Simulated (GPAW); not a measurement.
Computed results, one entry a study.

```
STM contrast on B/Ag(110)
1.0
     4.09000    0.00000    0.00000
     0.00000    2.89207    0.00000
     0.00000    0.00000   21.55983
Ag B
5 1
Direct
  0.00000 0.00000 0.32468
  0.50000 0.50000 0.39175
  0.00000 0.00000 0.45882
  0.50000 0.50000 0.52891
  0.00000 0.00000 0.59797
  0.00000 0.50000 0.66998
# method: GPAW, PAW setups; slab in vacuum (and 1 further level or step)
# program: GPAW 26.7.0
# settings of one run: mode pw, cutoff 500 eV, PBE, k mesh (8, 11), fermi-dirac smearing, smearing width 0.1 eV, nbands 200, dipole on, probe 4.8 Å, height 4 Å, STM (-1, 1) V
# cost: 2 runs, 88 min in all on 1 thread of Arm Neoverse V1, shared host (the runs of this entry)
# notes: The images are of Tersoff-Hamann type: an s-wave tip, no tip-sample forces, heights closer than in a microscope. The in-plane lattice was kept as typed, which isn’t the functional’s own and leaves some strain; spin-orbit coupling and temperature are left out.
# work function, upper and lower face: 5.161 and 4.196 eV
# dipole along the normal: -0.0631 e Å
# corrugation at -1 V: 0.368 Å
# corrugation at 1 V: 0.337 Å
```

[Logs are printed without paths, hosts, clocks, repeated set-up lines and the standing remarks that a program may print on its own settings, such as how far it seeks lower states.]

[Hosts, paths, dates, database ids (printed as entryN), source tags and the programs' standing remarks are cut or masked in the printed files.]
